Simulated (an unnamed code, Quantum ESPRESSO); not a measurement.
# Ga2S2, 1 layer in a field-effect set-up, part 3 of 8

Wanted: induced charge and band edges of Ga2S2, 1 layer beside a charged plate.

Quantum ESPRESSO 7.5; plane-wave DFT, PBE, GBRV ultrasoft pseudopotentials; geometry by the unnamed code with PAW datasets.

So far. Step 3 (Self-consistent run: neutral sheet, no gate): The run needed 23 iterations to bring the estimated error under 1e-07 Ry.

## (6) Band structure: neutral sheet, no gate

A bands run reads the converged density and follows the path given under K_POINTS.

Input file g0.bands.in:

```
&control
  prefix = 'g0.bands'
  outdir = './out'
  pseudo_dir = './pseudo'
  calculation = 'bands'
  tefield = .true.
  dipfield = .true.
/
&system
  ibrav = 0
  nat = 4
  ntyp = 2
  ecutwfc = 40
  ecutrho = 200
  occupations = 'smearing'
  smearing = 'fd'
  degauss = 0.004
  edir = 3
  emaxpos = 0.207375
  eopreg = 0.01
  eamp = 0.0
  nbnd = 31
/
&electrons
  conv_thr = 1e-07
  mixing_beta = 0.4
  electron_maxstep = 120
  mixing_mode = 'local-TF'
/
ATOMIC_SPECIES
  S   32.0600  s_pbe_v1.4.uspp.F.UPF
  Ga  69.7230  ga_pbe_v1.4.uspp.F.UPF
CELL_PARAMETERS angstrom
  3.62852698757471 0.00000000000000 0.00000000000000
  -1.81426349378735 3.14239654955712 0.00000000000000
  0.00000000000000 0.00000000000000 26.43875161040000
ATOMIC_POSITIONS crystal
  S   0.333333333333 0.666666666667 0.412287216718
  Ga  -0.000000000000 -0.000000000000 0.453264901678
  Ga  0.000000000000 -0.000000000000 0.546734842657
  S   0.333333333333 0.666666666667 0.587713038947
K_POINTS crystal_b
4
  0.0000000000 0.0000000000 0.0000000000 14
  0.5000000000 0.0000000000 0.0000000000 14
  0.3333333333 0.3333333333 0.0000000000 14
  0.0000000000 0.0000000000 0.0000000000 1
```

Command:

```console
cp -r out/g0.save out/g0.bands.save
cp out/g0.xml out/g0.bands.xml
OMP_NUM_THREADS=1 mpirun -n 4 pw.x -nk 4 -in g0.bands.in > g0.bands.out
```

Output:

```text
[banner, memory and clock lines left out]
Program PWSCF v.7.5 starts

          URL

     Presently no symmetry can be used with electric field

     Atomic positions and unit cell read from directory:
     ./out/g0.bands.save/

     G-vector sticks info

     bravais-lattice index     =            0
     lattice parameter (alat)  =       6.8569  a.u.
     unit-cell volume          =    2034.3651 (a.u.)^3
     number of atoms/cell      =            4
     number of atomic types    =            2
     number of electrons       =        50.00
     number of Kohn-Sham states=           31
     kinetic-energy cutoff     =      40.0000  Ry
     charge density cutoff     =     200.0000  Ry
     Exchange-correlation=  SLA  PW   PBX  PBC
                           (   1   4   3   4   0   0   0)

     celldm(1)=   6.856922  celldm(2)=   0.000000  celldm(3)=   0.000000
     celldm(4)=   0.000000  celldm(5)=   0.000000  celldm(6)=   0.000000

     crystal axes: (cart. coord. in units of alat)
               a(1) = (   1.000000   0.000000   0.000000 )
               a(2) = (  -0.500000   0.866025   0.000000 )
               a(3) = (   0.000000   0.000000   7.286359 )

     reciprocal axes: (cart. coord. in units 2 pi/alat)
               b(1) = (  1.000000  0.577350 -0.000000 )
               b(2) = (  0.000000  1.154701  0.000000 )
               b(3) = (  0.000000 -0.000000  0.137243 )

     PseudoPot. # 1 for S  read from file:
     ./pseudo/s_pbe_v1.4.uspp.F.UPF
     Pseudo is Ultrasoft + core correction, Zval =  6.0
     Generated by new atomic code, or converted to UPF format
     Using radial grid of  907 points,  6 beta functions with:
                l(1) =   0
                l(2) =   0
                l(3) =   1
                l(4) =   1
                l(5) =   2
                l(6) =   2
     Q(r) pseudized with  8 coefficients,  rinner =    1.300   1.300   1.300
                                                       1.300   1.300

     PseudoPot. # 2 for Ga read from file:
     ./pseudo/ga_pbe_v1.4.uspp.F.UPF
     Pseudo is Ultrasoft + core correction, Zval = 19.0
     Generated by new atomic code, or converted to UPF format
     Using radial grid of  871 points,  6 beta functions with:
                l(1) =   0
                l(2) =   0
                l(3) =   1
                l(4) =   1
                l(5) =   2
                l(6) =   2
     Q(r) pseudized with  8 coefficients,  rinner =    1.250   1.250   1.250
                                                       1.250   1.250

     atomic species   valence    mass     pseudopotential
     S                 6.00    32.06000     S ( 1.00)
     Ga               19.00    69.72300     Ga( 1.00)

     No symmetry found

   Cartesian axes

     site n.     atom                  positions (alat units)
         1        S      tau(   1) = (  -0.0000000   0.5773503   3.0040728  )
         2        Ga     tau(   2) = (   0.0000000   0.0000000   3.3026510  )
         3        Ga     tau(   3) = (   0.0000000   0.0000000   3.9837065  )
         4        S      tau(   4) = (  -0.0000000   0.5773503   4.2822884  )

     number of k points=    43  Fermi-Dirac smearing, width (Ry)=  0.0040
                       cart. coord. in units 2pi/alat
        k(    1) = (   0.0000000   0.0000000   0.0000000), wk =   0.0465116
        k(    2) = (   0.0357143   0.0206197   0.0000000), wk =   0.0465116
        k(    3) = (   0.0714286   0.0412393   0.0000000), wk =   0.0465116
        k(    4) = (   0.1071429   0.0618590   0.0000000), wk =   0.0465116
        k(    5) = (   0.1428571   0.0824786   0.0000000), wk =   0.0465116
        k(    6) = (   0.1785714   0.1030983   0.0000000), wk =   0.0465116
        k(    7) = (   0.2142857   0.1237179   0.0000000), wk =   0.0465116
        k(    8) = (   0.2500000   0.1443376   0.0000000), wk =   0.0465116
        k(    9) = (   0.2857143   0.1649572   0.0000000), wk =   0.0465116
        k(   10) = (   0.3214286   0.1855769   0.0000000), wk =   0.0465116
        k(   11) = (   0.3571429   0.2061965   0.0000000), wk =   0.0465116
        k(   12) = (   0.3928571   0.2268162   0.0000000), wk =   0.0465116
        k(   13) = (   0.4285714   0.2474358   0.0000000), wk =   0.0465116
        k(   14) = (   0.4642857   0.2680555   0.0000000), wk =   0.0465116
        k(   15) = (   0.5000000   0.2886751   0.0000000), wk =   0.0465116
        k(   16) = (   0.4880952   0.3092948   0.0000000), wk =   0.0465116
        k(   17) = (   0.4761905   0.3299144   0.0000000), wk =   0.0465116
        k(   18) = (   0.4642857   0.3505341   0.0000000), wk =   0.0465116
        k(   19) = (   0.4523810   0.3711537   0.0000000), wk =   0.0465116
        k(   20) = (   0.4404762   0.3917734   0.0000000), wk =   0.0465116
        k(   21) = (   0.4285714   0.4123930   0.0000000), wk =   0.0465116
        k(   22) = (   0.4166667   0.4330127   0.0000000), wk =   0.0465116
        k(   23) = (   0.4047619   0.4536324   0.0000000), wk =   0.0465116
        k(   24) = (   0.3928571   0.4742520   0.0000000), wk =   0.0465116
        k(   25) = (   0.3809524   0.4948717   0.0000000), wk =   0.0465116
        k(   26) = (   0.3690476   0.5154913   0.0000000), wk =   0.0465116
        k(   27) = (   0.3571429   0.5361110   0.0000000), wk =   0.0465116
        k(   28) = (   0.3452381   0.5567306   0.0000000), wk =   0.0465116
        k(   29) = (   0.3333333   0.5773503   0.0000000), wk =   0.0465116
        k(   30) = (   0.3095238   0.5361110   0.0000000), wk =   0.0465116
        k(   31) = (   0.2857143   0.4948717   0.0000000), wk =   0.0465116
        k(   32) = (   0.2619048   0.4536324   0.0000000), wk =   0.0465116
        k(   33) = (   0.2380952   0.4123930   0.0000000), wk =   0.0465116
        k(   34) = (   0.2142857   0.3711537   0.0000000), wk =   0.0465116
        k(   35) = (   0.1904762   0.3299144   0.0000000), wk =   0.0465116
        k(   36) = (   0.1666667   0.2886751   0.0000000), wk =   0.0465116
        k(   37) = (   0.1428571   0.2474358   0.0000000), wk =   0.0465116
        k(   38) = (   0.1190476   0.2061965   0.0000000), wk =   0.0465116
        k(   39) = (   0.0952381   0.1649572   0.0000000), wk =   0.0465116
        k(   40) = (   0.0714286   0.1237179   0.0000000), wk =   0.0465116
        k(   41) = (   0.0476190   0.0824786   0.0000000), wk =   0.0465116
        k(   42) = (   0.0238095   0.0412393   0.0000000), wk =   0.0465116
        k(   43) = (   0.0000000   0.0000000   0.0000000), wk =   0.0465116

     Dense  grid:    97389 G-vectors     FFT dimensions: (  32,  32, 225)

     Smooth grid:    69495 G-vectors     FFT dimensions: (  27,  27, 216)

[...]
-16.7955 -16.7336 -16.6791 -16.6271 -16.6210 -16.5665 -16.5296 -16.4051
   -14.2205 -14.1083  -9.2993  -8.4527  -5.9323  -5.4058  -5.1044  -4.3291
    -3.8190   0.2969   0.6182   2.4401   2.5804   2.8414   4.8261

          k = 0.4167 0.4330 0.0000 (  8701 PWs)   bands (ev):

   -96.2674 -96.2671 -96.2628 -96.2625 -96.2279 -96.2140 -16.9969 -16.9304
   -16.7953 -16.7357 -16.6767 -16.6282 -16.6233 -16.5644 -16.5313 -16.4048
   -14.1943 -14.0848  -9.2761  -8.4242  -6.0698  -5.5931  -5.0973  -4.3078
    -3.8263   0.3321   0.7384   2.3973   2.7840   3.0122   4.6788

          k = 0.4048 0.4536 0.0000 (  8689 PWs)   bands (ev):

   -96.2673 -96.2671 -96.2628 -96.2625 -96.2279 -96.2140 -16.9965 -16.9308
   -16.7951 -16.7377 -16.6742 -16.6294 -16.6256 -16.5621 -16.5332 -16.4045
   -14.1669 -14.0603  -9.2533  -8.3955  -6.2155  -5.7725  -5.0691  -4.2867
    -3.8393   0.3309   0.8429   2.3530   2.9759   3.2492   4.5949

          k = 0.3929 0.4743 0.0000 (  8713 PWs)   bands (ev):

   -96.2673 -96.2672 -96.2628 -96.2626 -96.2279 -96.2140 -16.9961 -16.9314
   -16.7949 -16.7396 -16.6717 -16.6308 -16.6275 -16.5598 -16.5352 -16.4042
   -14.1394 -14.0357  -9.2324  -8.3683  -6.3566  -5.9369  -5.0268  -4.2663
    -3.8588   0.3015   0.9304   2.3247   3.1191   3.5190   4.6074

          k = 0.3810 0.4949 0.0000 (  8707 PWs)   bands (ev):

   -96.2673 -96.2672 -96.2627 -96.2627 -96.2279 -96.2140 -16.9959 -16.9319
   -16.7947 -16.7411 -16.6694 -16.6325 -16.6287 -16.5574 -16.5373 -16.4039
   -14.1132 -14.0125  -9.2149  -8.3447  -6.4831  -6.0800  -4.9762  -4.2474
    -3.8847   0.2562   1.0006   2.3123   3.1891   3.7975   4.7332

          k = 0.3690 0.5155 0.0000 (  8705 PWs)   bands (ev):

   -96.2673 -96.2672 -96.2627 -96.2626 -96.2280 -96.2140 -16.9958 -16.9325
   -16.7946 -16.7424 -16.6672 -16.6344 -16.6293 -16.5552 -16.5393 -16.4036
   -14.0899 -13.9919  -9.2021  -8.3266  -6.5878  -6.1961  -4.9229  -4.2309
    -3.9157   0.2073   1.0534   2.3112   3.1987   4.0586   4.9454

          k = 0.3571 0.5361 0.0000 (  8713 PWs)   bands (ev):

   -96.2673 -96.2672 -96.2627 -96.2626 -96.2280 -96.2141 -16.9959 -16.9330
   -16.7944 -16.7433 -16.6655 -16.6360 -16.6296 -16.5531 -16.5413 -16.4033
   -14.0712 -13.9753  -9.1944  -8.3150  -6.6653  -6.2808  -4.8733  -4.2178
    -3.9480   0.1651   1.0893   2.3159   3.1806   4.2722   5.1822

          k = 0.3452 0.5567 0.0000 (  8723 PWs)   bands (ev):

   -96.2673 -96.2673 -96.2627 -96.2627 -96.2280 -96.2141 -16.9960 -16.9333
   -16.7943 -16.7438 -16.6644 -16.6370 -16.6297 -16.5515 -16.5429 -16.4031
   -14.0588 -13.9643  -9.1912  -8.3097  -6.7125  -6.3318  -4.8359  -4.2092
    -3.9748   0.1369   1.1091   2.3215   3.1608   4.4083   5.3617

          k = 0.3333 0.5774 0.0000 (  8721 PWs)   bands (ev):

   -96.2673 -96.2672 -96.2627 -96.2627 -96.2281 -96.2141 -16.9960 -16.9335
   -16.7943 -16.7440 -16.6641 -16.6373 -16.6298 -16.5508 -16.5436 -16.4031
   -14.0542 -13.9604  -9.1908  -8.3087  -6.7282  -6.3485  -4.8212  -4.2061
    -3.9860   0.1269   1.1149   2.3242   3.1528   4.4522   5.4198

          k = 0.3095 0.5361 0.0000 (  8713 PWs)   bands (ev):

   -96.2673 -96.2672 -96.2627 -96.2627 -96.2280 -96.2141 -16.9956 -16.9328
   -16.7944 -16.7434 -16.6653 -16.6363 -16.6298 -16.5529 -16.5415 -16.4034
   -14.0751 -13.9786  -9.1856  -8.3040  -6.6689  -6.2874  -4.8894  -4.2201
    -3.9298   0.1679   1.0997   2.3089   3.1846   4.3300   5.3097

          k = 0.2857 0.4949 0.0000 (  8709 PWs)   bands (ev):

   -96.2673 -96.2672 -96.2627 -96.2626 -96.2280 -96.2141 -16.9938 -16.9301
   -16.7950 -16.7416 -16.6677 -16.6345 -16.6300 -16.5563 -16.5381 -16.4048
   -14.1426 -14.0378  -9.1516  -8.2650  -6.5057  -6.1245  -5.0709  -4.2651
    -3.7755   0.2839   1.0769   2.2590   3.2584   4.0970   5.1588

          k = 0.2619 0.4536 0.0000 (  8713 PWs)   bands (ev):

   -96.2673 -96.2671 -96.2628 -96.2626 -96.2280 -96.2141 -16.9899 -16.9250
   -16.7959 -16.7392 -16.6702 -16.6338 -16.6305 -16.5593 -16.5347 -16.4075
   -14.2585 -14.1399  -9.0686  -8.1621  -6.2635  -5.8899  -5.3026  -4.3416
    -3.5709   0.4529   1.0721   2.1863   3.3319   3.8617   4.9170

          k = 0.2381 0.4124 0.0000 (  8727 PWs)   bands (ev):

   -96.2674 -96.2671 -96.2629 -96.2626 -96.2280 -96.2141 -16.9831 -16.9168
   -16.7971 -16.7364 -16.6720 -16.6352 -16.6313 -16.5616 -16.5317 -16.4120
   -14.4166 -14.2801  -8.9345  -7.9812  -5.9651  -5.6081  -5.5315  -4.4447
    -3.3523   0.6411   1.0930   2.1247   3.3819   3.6565   4.4913

          k = 0.2143 0.3712 0.0000 (  8705 PWs)   bands (ev):

   -96.2674 -96.2671 -96.2628 -96.2625 -96.2279 -96.2140 -16.9731 -16.9051
   -16.7984 -16.7338 -16.6728 -16.6385 -16.6330 -16.5631 -16.5290 -16.4184
   -14.6054 -14.4491  -8.7658  -7.7228  -5.7173  -5.6291  -5.2985  -4.5645
    -3.1432   0.8102   1.1300   2.1163   3.4197   3.4848   4.0856

          k = 0.1905 0.3299 0.0000 (  8705 PWs)   bands (ev):

   -96.2674 -96.2670 -96.2628 -96.2624 -96.2279 -96.2140 -16.9599 -16.8896
   -16.7995 -16.7316 -16.6728 -16.6431 -16.6359 -16.5636 -16.5267 -16.4269
   -14.8113 -14.6349  -8.5948  -7.3973  -5.8166  -5.2762  -4.9779  -4.6865
    -2.9607   0.9381   1.1631   2.1775   3.3419   3.4462   3.7687

          k = 0.1667 0.2887 0.0000 (  8689 PWs)   bands (ev):

   -96.2673 -96.2670 -96.2627 -96.2624 -96.2279 -96.2141 -16.9437 -16.8702
   -16.7999 -16.7302 -16.6718 -16.6488 -16.6398 -16.5635 -16.5247 -16.4376
   -15.0215 -14.8258  -8.4615  -7.0238  -5.7929  -4.9216  -4.7961  -4.6575
    -2.8167   1.0427   1.1668   2.2622   3.2314   3.3282   3.7095

          k = 0.1429 0.2474 0.0000 (  8647 PWs)   bands (ev):

   -96.2672 -96.2669 -96.2626 -96.2622 -96.2278 -96.2141 -16.9255 -16.8468
   -16.7988 -16.7298 -16.6701 -16.6552 -16.6442 -16.5629 -16.5229 -16.4502
   -15.2252 -15.0114  -8.3939  -6.6340  -5.6234  -4.8569  -4.5835  -4.3603
    -2.7171   1.1136   1.1642   2.2797   3.1568   3.1707   3.8209

          k = 0.1190 0.2062 0.0000 (  8651 PWs)   bands (ev):

   -96.2672 -96.2669 -96.2625 -96.2622 -96.2278 -96.2141 -16.9070 -16.8197
   -16.7948 -16.7305 -16.6679 -16.6619 -16.6486 -16.5625 -16.5215 -16.4647
   -15.4141 -15.1830  -8.3910  -6.2829  -5.3194  -4.8268  -4.2788  -4.0935
    -2.6606   0.9779   1.3292   2.1781   3.0768   3.1394   3.8124

          k = 0.0952 0.1650 0.0000 (  8625 PWs)   bands (ev):

   -96.2671 -96.2668 -96.2624 -96.2622 -96.2278 -96.2141 -16.8908 -16.7897
   -16.7861 -16.7320 -16.6684 -16.6655 -16.6525 -16.5632 -16.5204 -16.4805
   -15.5811 -15.3336  -8.4294  -6.0442  -4.9195  -4.6438  -4.0212  -3.8688
    -2.6407   0.7504   1.5158   2.0039   3.0596   3.0980   3.5727

          k = 0.0714 0.1237 0.0000 (  8621 PWs)   bands (ev):

   -96.2670 -96.2668 -96.2623 -96.2621 -96.2279 -96.2142 -16.8792 -16.7729
   -16.7566 -16.7340 -16.6741 -16.6632 -16.6555 -16.5667 -16.5195 -16.4960
   -15.7206 -15.4574  -8.4827  -5.9379  -4.4740  -4.3099  -3.8194  -3.6927
    -2.6492   0.4479   1.4875   2.0119   2.9068   3.1643   3.3934

          k = 0.0476 0.0825 0.0000 (  8597 PWs)   bands (ev):

   -96.2668 -96.2668 -96.2622 -96.2621 -96.2279 -96.2141 -16.8724 -16.7566
   -16.7359 -16.7239 -16.6786 -16.6612 -16.6577 -16.5753 -16.5189 -16.5087
   -15.8268 -15.5496  -8.5320  -5.9089  -4.0421  -3.9204  -3.6768  -3.5677
    -2.6793   0.1157   1.1953   2.2652   2.7497   3.1774   3.2695

          k = 0.0238 0.0412 0.0000 (  8607 PWs)   bands (ev):

   -96.2668 -96.2668 -96.2622 -96.2621 -96.2279 -96.2142 -16.8693 -16.7431
   -16.7373 -16.6955 -16.6815 -16.6600 -16.6590 -16.5884 -16.5186 -16.5162
   -15.8941 -15.6066  -8.5656  -5.9067  -3.7024  -3.5982  -3.5926  -3.4936
    -2.7225  -0.1638   0.9243   2.5077   2.6460   3.1451   3.1872

          k = 0.0000 0.0000 0.0000 (  8609 PWs)   bands (ev):

   -96.2668 -96.2668 -96.2621 -96.2621 -96.2280 -96.2143 -16.8684 -16.7378
   -16.7378 -16.6825 -16.6825 -16.6595 -16.6595 -16.5964 -16.5185 -16.5185
   -15.9173 -15.6259  -8.5774  -5.9080  -3.5648  -3.5648  -3.4691  -3.4691
    -2.7482  -0.2781   0.8157   2.6109   2.6109   3.1284   3.1539

     XML data file, pseudopotentials, collected wavefunctions

[key lines of the parts left out:]
Dipole field         -0.0000 Ry au,
```

This step gave:

```
valence top, on the run's zero       : -2.641 eV
conduction bottom, on the run's zero : -0.2781 eV
gap by band count                    : 2.363 eV
```

Band numbers count within the set of bands kept for display. Electronic bands along the path, in eV, zero at the highest filled level of the SCF mesh; v1 is the highest filled band, c1 the lowest empty one:

| point | v4 | v3 | v2 | v1 | c1 | c2 | c3 | c4 |
| --- | --- | --- | --- | --- | --- | --- | --- | --- |
| Γ | -0.92 | -0.83 | -0.83 | -0.11 | 2.36 | 3.46 | 5.25 | 5.25 |
| halfway | -2.27 | -1.63 | -1.46 | -0.12 | 3.14 | 3.37 | 5.45 | 5.49 |
| M | -2.17 | -1.96 | -1.83 | -1.19 | 2.48 | 2.66 | 4.60 | 4.82 |
| halfway | -2.95 | -2.46 | -1.67 | -1.19 | 2.97 | 3.38 | 5.04 | 5.42 |
| K | -3.71 | -2.18 | -1.57 | -1.35 | 2.77 | 3.75 | 4.96 | 5.79 |
| halfway | -2.28 | -2.16 | -2.02 | -0.18 | 3.68 | 3.81 | 4.90 | 5.87 |
| Γ | -0.92 | -0.83 | -0.83 | -0.11 | 2.36 | 3.46 | 5.25 | 5.25 |

Along this path the valence top lies between K and Γ and the conduction bottom at Γ.

(Continued in part 4 of 8.)

[Logs are printed without paths, hosts, clocks, repeated set-up lines and the standing remarks that a program may print on its own settings, such as how far it seeks lower states.]

[Hosts, paths, dates, database ids (printed as entryN), source tags and the programs' standing remarks are cut or masked in the printed files.]

[Maps of the electrostatic potential energy from the unnamed code leave out the sawtooth potential of an applied field or a dipole correction, so their vacuum need not be flat; planar profiles and work functions include it.]
